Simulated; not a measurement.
Computed results, one entry a study.

```
! title: The blue phosphorene bilayer (AB) between two gates
! method: plane-wave DFT, PBE-D3(BJ), built-in PAW (and 1 further level or step)
! program: unnamed code
! settings of one run: cutoff 420 eV, 54×54×1 k-mesh, Fermi-Dirac occupations, smearing width 0.02585 eV, 2 layers, stack blue phosphorene bilayer (AB), gates two, opposite, displacement field 0, PAW set soft 2, distance from the layer to a gate 5 Å
! cost: 9 runs, 8.8 min in all on 4 threads of Arm Neoverse V1, shared host (the runs of this entry)
! notes: The program’s warnings: xc potential rough in thin density.
! gap with uncharged gates: 1.15 eV
! electrostatic distance between the gates: 8.33 Å
! geometric distance between the gates: 15.8 Å
! gap at 3.62 V/nm: 1.10 eV
CELL_PARAMETERS angstrom
3.25746 0.00000 0.00000
-1.62873 2.82104 0.00000
0.00000 0.00000 41.52496
ATOMIC_POSITIONS crystal
P 0.66667 0.33333 0.42986
P 0.33333 0.66667 0.45979
P 0.00000 0.00000 0.54021
P 0.66667 0.33333 0.57014
```

[Logs are printed without paths, hosts, clocks, repeated set-up lines and the standing remarks that a program may print on its own settings, such as how far it seeks lower states.]

[Hosts, paths, dates, database ids (printed as entryN), source tags and the programs' standing remarks are cut or masked in the printed files.]

[Maps of the electrostatic potential energy from the program leave out the sawtooth potential of an applied field or a dipole correction, so their vacuum need not be flat; planar profiles and work functions include it.]
